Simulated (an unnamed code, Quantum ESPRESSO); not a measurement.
# AlAs (zinc blende): bulk modulus from a few volumes

How stiff is zinc blende AlAs under hydrostatic load? Each row relaxes cell and atoms at a set pressure. The phase is followed to these pressures whether or not it stays the stable one.

Calculated with Quantum ESPRESSO 7.5, PBEsol, GBRV 1.5 ultrasoft potentials, cutoff 680 eV, Fermi–Dirac smearing 0.02 eV, k-mesh 8×8×8, no spin polarisation, no spin-orbit coupling.

Reference cell, relaxed at zero pressure with PBEsol (F-43m): a = 4.0160 Å, b = 4.0160 Å, c = 4.0160 Å, α = 60.00°, β = 60.00°, γ = 60.00°.

```
atom       x       y       z
  As  0.7500  0.7500  0.7500
  Al  0.0000  0.0000  0.0000
```

```
V (Å³/atom)    V/V0  P (GPa)  E − E0 (meV/atom)
    24.3992  1.0655   −4.001               19.7
    21.5531  0.9412    4.990               20.0
    19.6900  0.8598   15.017              132.3
    18.9953  0.8295   20.018              208.1
    17.8744  0.7805   30.041              381.8
```

V0 = 22.9002 Å³ an atom, where the residual pressure P0 is +0.001 GPa. **Question.** Fit the Birch–Murnaghan law and give the pressure and the energy at V = 20.5201 Å³ an atom, a row left out above.

With the Eulerian strain f = ½[(V0/V)^(2/3) − 1] and F = (P − P0)/[3f(1 + 2f)^(5/2)], the third-order law is the line F = B0 + (3/2) B0 (B′ − 4) f.

| f | F (GPa) |
| --- | --- |
| 0.08981 | 73.78 |
| 0.06637 | 73.62 |
| 0.05297 | 73.47 |
| 0.02062 | 72.89 |
| −0.02069 | 71.65 |

A straight line through the 5 rows: the means are 0.04182 for f and 73.082 for F, Σ(Δx)² = 0.007387 and ΣΔxΔy = 0.1446, so the slope is 0.1446/0.007387 = 19.577 and the intercept 73.082 − (19.577)(0.04182) = 72.263.

Hence B0 = 72.3 GPa and B′ = 4 + (19.6)/(1.5 × 72.3) = 4.18. For the withheld volume f = 0.03795, F = 73.01 GPa and P = 9.98 GPa. The run itself gives 10.01 GPa, so the estimate misses by 0.03 GPa; the fitted rows themselves lie up to 0.10 GPa off the law.

Integrating the same law gives E − E0 = (9/2) B0 V0 f²[1 + (B′ − 4) f] + P0(V0 − V), with 1 GPa Å³ = 6.2415 meV: 67.4 meV an atom. The run itself gives 67.8 meV, so the estimate misses by 0.4 meV; the fitted rows themselves lie up to 0.9 meV off the law.

The same fit over all rows at other levels or in other programs gives B0 = 72 GPa with PBEsol (unnamed code).

Wall times in the study that this comes from, which may hold more runs than are used here (PBEsol, AlAs, 2 atoms), on shared hosts:

| program | run | k-mesh | cutoff | hardware | runs | wall time |
| --- | --- | --- | --- | --- | --- | --- |
| unnamed code | cell relaxation | 9×9×9 | 600 eV | 4 threads of Arm Neoverse V1 | 1 | 4.3 s |
| unnamed code | cell relaxation and bands | 8×8×8 | 600 eV | 4 threads of Arm Neoverse V1 | 7 | 4.2 to 6.9 s each |

[Logs are printed without paths, hosts, clocks, repeated set-up lines and the standing remarks that a program may print on its own settings, such as how far it seeks lower states.]
